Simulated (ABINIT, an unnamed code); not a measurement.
# GaI3 (Pm-3m): zone-centre phonons, part 2 of 4

Wanted: the vibrations of GaI3 (Pm-3m) at Γ, by two programs.

ABINIT 10.8.3; DFT LDA, scalar-relativistic, plane waves, HGH norm-conserving pseudopotentials.

So far. Step 2 (Relaxation): Little changed from the start: no atom moved by 0.005 Å and no cell edge by 0.1 %. The relaxed cell has a = 5.513 Å (conventional setting).

The structure was built from a prototype and need not be the compound's stable phase.

### Step 4. Linear response at Γ

At q = 0 one unit cell holds all displacements. The response is solved for single atoms along the cell's directions, and symmetry skips those that follow from others. The crystal is treated as a metal, which screens a static field, so no field response is asked.

The input, dfpt_gamma.abi:

```

# common to the responses
getwfk_filepath "gso_WFK"
kptopt 2
nqpt 1
qpt 0.0 0.0 0.0
asr 0
chneut 0

# displacements
rfphon 1
rfatpol 1 4
rfdir 1 1 1
tolvrs 1.0d-10
prtwf 0

# basis, mesh and filling
ecut 20.0
ixc 7
ngkpt 6 6 6
nshiftk 1
shiftk 0.0 0.0 0.0
istwfk *1
occopt 7
tsmear 0.01
nband 19
nstep 100
diemac 1000000.0
prtebands 0
prtgsr 0

# cell and atoms
acell 10.41779852 10.41779852 10.41779852
rprim 
    1.0 0.0 0.0
    0.0 1.0 0.0
    0.0 0.0 1.0
ntypat 2
znucl 31 53
natom 4
typat 1 2 2 2
xred 
    0.0 0.0 0.0
    0.5 0.0 0.0
    0.0 0.5 0.0
    0.0 0.0 0.5
pp_dirpath "./pseudo"
pseudos "Ga.hgh, I.hgh"
```

Run with:

```
OMP_NUM_THREADS=1 mpirun -n 4 abinit dfpt_gamma.abi > dfpt_gamma.log
```

Numbers of over 12 decimals in the logs are rounded to 6 here.

dfpt_gamma.abo, the main output file:

```text
[banners, grids, parts of the stress and lines that vanish by symmetry left out]
- input  file    -> dfpt_gamma.abi
- output file    -> dfpt_gamma.abo
- root for input  files -> dfpt_gammai
- root for output files -> dfpt_gammao

 Symmetries : space group Pm -3 m (#221); Bravais cP (primitive cubic)
================================================================================
 Values of the parameters that define the memory need of the present run (RF).
     intxc =       0      iscf =       7    lmnmax =       6     lnmax =       6
     mgfft =      45  mpssoang =       3    mqgrid =    3001     natom =       4
  nloc_mem =       1    nspden =       1   nspinor =       1    nsppol =       1
      nsym =      48    n1xccc =       0    ntypat =       2    occopt =       7
   xclevel =       1
-    mband =          19        mffmem =           1         mkmem =          28
-   mkqmem =          28        mk1mem =          28           mpw =        4853
      nfft =       91125          nkpt =         112
- my_mband =          19
================================================================================
================================================================================

--------------------------------------------------------------------------------
------------- Echo of variables that govern the present computation ------------
--------------------------------------------------------------------------------
-
- outvars: echo of selected default values
-   iomode0 =  0 , fftalg0 =312 , wfoptalg0 =  0
-
- outvars: echo of global parameters not present in the input file
-  max_nthreads =    1
-
 -outvars: echo values of preprocessed input variables
 [... echo left out ...]
================================================================================

 chkinp: Checking input parameters for consistency.

[...]
== DATASET  1 ==================================================================
-   mpi_nproc: 4, omp_nthreads: 1 (-1 if OMP is not activated)

--- !DatasetInfo
iteration_state: {dtset: 1, }
dimensions: {natom: 4, nkpt: 112, mband: 19, nsppol: 1, nspinor: 1, nspden: 1, mpw: 4853, }
cutoff_energies: {ecut:  20.0, pawecutdg:  -1.0, }
electrons: {nelect:   2.40000000E+01, charge:   0.00000000E+00, occopt:   7.00000000E+00, tsmear:   1.00000000E-02, }
meta: {optdriver: 1, rfphon: 1, }
...

 mkfilename: getwfk from: gso_WFK

 Exchange-correlation functional for the present dataset will be:
  LDA: Perdew-Wang 92 LSD fit to Ceperley-Alder data - ixc=7
 Citation for XC functional:
  J.P.Perdew and Y.Wang, PRB 45, 13244 (1992)

 Real(R)+Recip(G) space primitive vectors, cartesian coordinates (Bohr,Bohr^-1):
 R(1)= 10.4177985  0.0000000  0.0000000  G(1)=  0.0959896  0.0000000  0.0000000
 R(2)=  0.0000000 10.4177985  0.0000000  G(2)=  0.0000000  0.0959896  0.0000000
 R(3)=  0.0000000  0.0000000 10.4177985  G(3)=  0.0000000  0.0000000  0.0959896
 Unit cell volume ucvol=  1.1306492E+03 bohr^3
 Angles (23,13,12)=  9.00000000E+01  9.00000000E+01  9.00000000E+01 degrees
 setup1 : take into account q-point for computing boxcut.

 getcut: wavevector=  0.0000  0.0000  0.0000  ngfft=  45  45  45
         ecut(hartree)=     20.000   => boxcut(ratio)=   2.09796

--- Pseudopotential description ------------------------------------------------
- pspini: atom type   1  psp file is ./pseudo/Ga.hgh

- pspini: atom type   2  psp file is ./pseudo/I.hgh

   4.05476317E+03                                ecore*ucvol(ha*bohr**3)
--------------------------------------------------------------------------------

 ==>  initialize data related to q vector <==

 The list of irreducible perturbations for this q vector is:
    1)    idir= 1    ipert=   1
    2)    idir= 1    ipert=   2
    3)    idir= 2    ipert=   2

[...]
The perturbation idir=   2  ipert=   1 is
 symmetric of a previously calculated perturbation.
 So, its SCF calculation is not needed.

 The perturbation idir=   3  ipert=   1 is
 symmetric of a previously calculated perturbation.
 So, its SCF calculation is not needed.

 The perturbation idir=   3  ipert=   2 is
 symmetric of a previously calculated perturbation.
 So, its SCF calculation is not needed.

 The perturbation idir=   1  ipert=   3 is
 symmetric of a previously calculated perturbation.
 So, its SCF calculation is not needed.

[...]
The perturbation idir=   2  ipert=   4 is
 symmetric of a previously calculated perturbation.
 So, its SCF calculation is not needed.

 The perturbation idir=   3  ipert=   4 is
 symmetric of a previously calculated perturbation.
 So, its SCF calculation is not needed.

--------------------------------------------------------------------------------
 Perturbation wavevector (in red.coord.)   0.000000  0.000000  0.000000
 Perturbation : displacement of atom   1   along direction   1
 Found     8 symmetries that leave the perturbation invariant.

[...]
dfpt_looppert : total number of electrons, from k and k+q
  fully or partially occupied states are    2.400000E+01 and    2.400000E+01.
 Initialisation of the first-order wave-functions :
  ireadwf=   0

--- !BeginCycle
iteration_state: {dtset: 1, }
solver: {iscf: 7, nstep: 100, nline: 4, wfoptalg: 0, }
tolerances: {tolvrs: 1.00E-10, }
...

     iter   2DEtotal(Ha)        deltaE(Ha) residm    vres2
-ETOT  1   59.963181186171     -2.672E+01 4.618E+00 1.791E+05
 ETOT  2 -0.100515     -6.006E+01 1.614E-01 1.607E+03
 ETOT  3 -0.540479     -4.400E-01 3.868E-02 6.675E+02
 ETOT  4 -0.667882     -1.274E-01 7.270E-03 4.754E+01
 ETOT  5 -0.674450     -6.568E-03 2.523E-03 1.526E+00
[...]
At SCF step   12       vres2   =  1.21E-11 < tolvrs=  1.00E-10 =>converged.
[...]
Mean square residual over all n,k,spin=   19.922E-12; max=  55.461E-10

 Thirteen components of 2nd-order total energy (hartree) are
 1,2,3: 0th-order hamiltonian combined with 1st-order wavefunctions
     kin0=   8.18369581E+01 eigvalue=   9.00375995E+00  local=  -4.26544566E+01
 4,5,6: 1st-order hamiltonian combined with 1st and 0th-order wfs
 loc psp =  -4.43290103E+01  Hartree=   2.14038404E+01     xc=  -8.07564453E+00
 note that "loc psp" includes a xc core correction that could be resolved
 7,8,9: eventually, occupation + non-local contributions
    edocc=   8.59485465E+00     enl0=   1.72462171E+01   enl1=  -1.30382048E+02
 1-9 gives the relaxation energy (to be shifted if some occ is /=2.0)
   erelax=  -8.73555294E+01
 10,11,12 Non-relaxation  contributions : frozen-wavefunctions and Ewald
 fr.local=  -7.28457789E+00 fr.nonlo=   6.86344661E+01  Ewald=   2.53310507E+01
 13,14 Frozen wf xc core corrections (1) and (2)
 frxc 1  =   0.00000000E+00  frxc 2 =   0.00000000E+00
 Resulting in :
 2DEtotal=   -0.6745904432E+00 Ha. Also 2DEtotal=   -0.183565411071E+02 eV
    (2DErelax=   -8.7355529386E+01 Ha. 2DEnonrelax=    8.6680938943E+01 Ha)
    (  non-var. 2DEtotal :   -6.7459031699E-01 Ha)

[...]
Perturbation wavevector (in red.coord.)   0.000000  0.000000  0.000000
 Perturbation : displacement of atom   2   along direction   1
 Found     8 symmetries that leave the perturbation invariant.

[...]
dfpt_looppert : total number of electrons, from k and k+q
  fully or partially occupied states are    2.400000E+01 and    2.400000E+01.
 Initialisation of the first-order wave-functions :
  ireadwf=   0

--- !BeginCycle
iteration_state: {dtset: 1, }
solver: {iscf: 7, nstep: 100, nline: 4, wfoptalg: 0, }
tolerances: {tolvrs: 1.00E-10, }
...

     iter   2DEtotal(Ha)        deltaE(Ha) residm    vres2
-ETOT  1   485.52749882149     -1.431E+02 3.715E+00 1.369E+06
[...]
At SCF step   12       vres2   =  6.17E-11 < tolvrs=  1.00E-10 =>converged.
[...]
Mean square residual over all n,k,spin=   22.512E-11; max=  63.359E-09

 Thirteen components of 2nd-order total energy (hartree) are
 1,2,3: 0th-order hamiltonian combined with 1st-order wavefunctions
     kin0=   4.55502305E+02 eigvalue=   5.25671744E+01  local=  -7.60126317E+01
 4,5,6: 1st-order hamiltonian combined with 1st and 0th-order wfs
 loc psp =  -9.66061966E+02  Hartree=   1.71640451E+02     xc=  -5.57856033E+01
 note that "loc psp" includes a xc core correction that could be resolved
 7,8,9: eventually, occupation + non-local contributions
    edocc=   3.92573931E+01     enl0=   3.82538970E+01   enl1=  -2.84784006E+02
 1-9 gives the relaxation energy (to be shifted if some occ is /=2.0)
   erelax=  -6.25422986E+02
 10,11,12 Non-relaxation  contributions : frozen-wavefunctions and Ewald
 fr.local=   3.38627603E+02 fr.nonlo=   1.40745043E+02  Ewald=   1.49254924E+02
 13,14 Frozen wf xc core corrections (1) and (2)
 frxc 1  =   0.00000000E+00  frxc 2 =   0.00000000E+00
 Resulting in :
 2DEtotal=    0.3204582901E+01 Ha. Also 2DEtotal=    0.872011430809E+02 eV
    (2DErelax=   -6.2542298636E+02 Ha. 2DEnonrelax=    6.2862756926E+02 Ha)
    (  non-var. 2DEtotal :    3.2045830947E+00 Ha)

[...]
Perturbation wavevector (in red.coord.)   0.000000  0.000000  0.000000
 Perturbation : displacement of atom   2   along direction   2
 Found     4 symmetries that leave the perturbation invariant.

--------------------------------------------------------------------------------

--------------------------------------------------------------------------------

 dfpt_looppert : total number of electrons, from k and k+q
  fully or partially occupied states are    2.400000E+01 and    2.400000E+01.
 Initialisation of the first-order wave-functions :
  ireadwf=   0

--- !BeginCycle
iteration_state: {dtset: 1, }
solver: {iscf: 7, nstep: 100, nline: 4, wfoptalg: 0, }
tolerances: {tolvrs: 1.00E-10, }
...

     iter   2DEtotal(Ha)        deltaE(Ha) residm    vres2
-ETOT  1   283.89502992872     -3.519E+02 6.393E+00 8.580E+05
[...]
ETOT 11 -9.46218091186495E-02 -7.223E-10 1.000E-07 3.272E-09
 ETOT 12 -9.46218090944342E-02  2.422E-11 1.686E-08 1.849E-11

 At SCF step   12       vres2   =  1.85E-11 < tolvrs=  1.00E-10 =>converged.
[...]
Mean square residual over all n,k,spin=   71.193E-12; max=  16.862E-09

 Thirteen components of 2nd-order total energy (hartree) are
 1,2,3: 0th-order hamiltonian combined with 1st-order wavefunctions
     kin0=   4.98421920E+02 eigvalue=   5.66058830E+01  local=  -8.61945661E+01
 4,5,6: 1st-order hamiltonian combined with 1st and 0th-order wfs
 loc psp =  -9.72493087E+02  Hartree=   1.58884991E+02     xc=  -5.81480414E+01
 note that "loc psp" includes a xc core correction that could be resolved
 7,8,9: eventually, occupation + non-local contributions
    edocc=   2.49626406E+01     enl0=   4.13637875E+01   enl1=  -2.99300142E+02
 1-9 gives the relaxation energy (to be shifted if some occ is /=2.0)
   erelax=  -6.35896614E+02
 10,11,12 Non-relaxation  contributions : frozen-wavefunctions and Ewald
 fr.local=   4.88519276E+02 fr.nonlo=   1.50138868E+02  Ewald=  -2.85615161E+00
 13,14 Frozen wf xc core corrections (1) and (2)
 frxc 1  =   0.00000000E+00  frxc 2 =   0.00000000E+00
 Resulting in :
 2DEtotal=   -0.9462180909E-01 Ha. Also 2DEtotal=   -0.257479059456E+01 eV
    (2DErelax=   -6.3589661441E+02 Ha. 2DEnonrelax=    6.3580199260E+02 Ha)
    (  non-var. 2DEtotal :   -9.4621797036E-02 Ha)

[...]
---- first-order wavefunction calculations are completed ----

 ==> Compute Derivative Database <==

 [... matrices left out ...]
  Phonon wavevector (reduced coordinates) :  0.00000  0.00000  0.00000
 Phonon energies in Hartree :
  -3.261895E-04 -3.261895E-04 -3.261895E-04 -8.077840E-05 -8.077840E-05
  -8.077840E-05 -7.218491E-06 -7.218490E-06 -7.218490E-06  4.291540E-04
   4.291540E-04  4.291540E-04
 Phonon frequencies in cm-1    :
- -7.159032E+01 -7.159032E+01 -7.159032E+01 -1.772881E+01 -1.772881E+01
- -1.772881E+01 -1.584276E+00 -1.584276E+00 -1.584275E+00  9.418842E+01
-  9.418842E+01  9.418842E+01

== END DATASET(S) ==============================================================
================================================================================

 -outvars: echo values of variables after computation
            acell      1.0417798520E+01  1.0417798520E+01  1.0417798520E+01 Bohr
           etotal     -9.4621809094E-02
            fcart      0.0000000000E+00  0.0000000000E+00  0.0000000000E+00
           strten      0.0000000000E+00  0.0000000000E+00  0.0000000000E+00
================================================================================
```

This step gave:

```yaml
largest_acoustic_frequency_at_the_zone_centre_before_the_sum_rule: -1.58 cm⁻¹
highest_optical_zone_centre_mode_no_lo_to_term: 94.19 cm⁻¹
lowest_optical_zone_centre_mode: -71.59 cm⁻¹
```

The acoustic modes at Γ come out as far as 1.6 cm⁻¹ from zero, where they should vanish, a small numerical error. The lowest optical mode is imaginary, 72i cm⁻¹, an instability at this level and on this k mesh.

(Part 2 of 4 ends here.)

[Host names and launcher messages were left out of these logs when they were recorded.]

[Logs are printed without paths, hosts, clocks, repeated set-up lines and the standing remarks that a program may print on its own settings, such as how far it seeks lower states.]

[Hosts, paths, dates, database ids (printed as entryN), source tags and the programs' standing remarks are cut or masked in the printed files.]
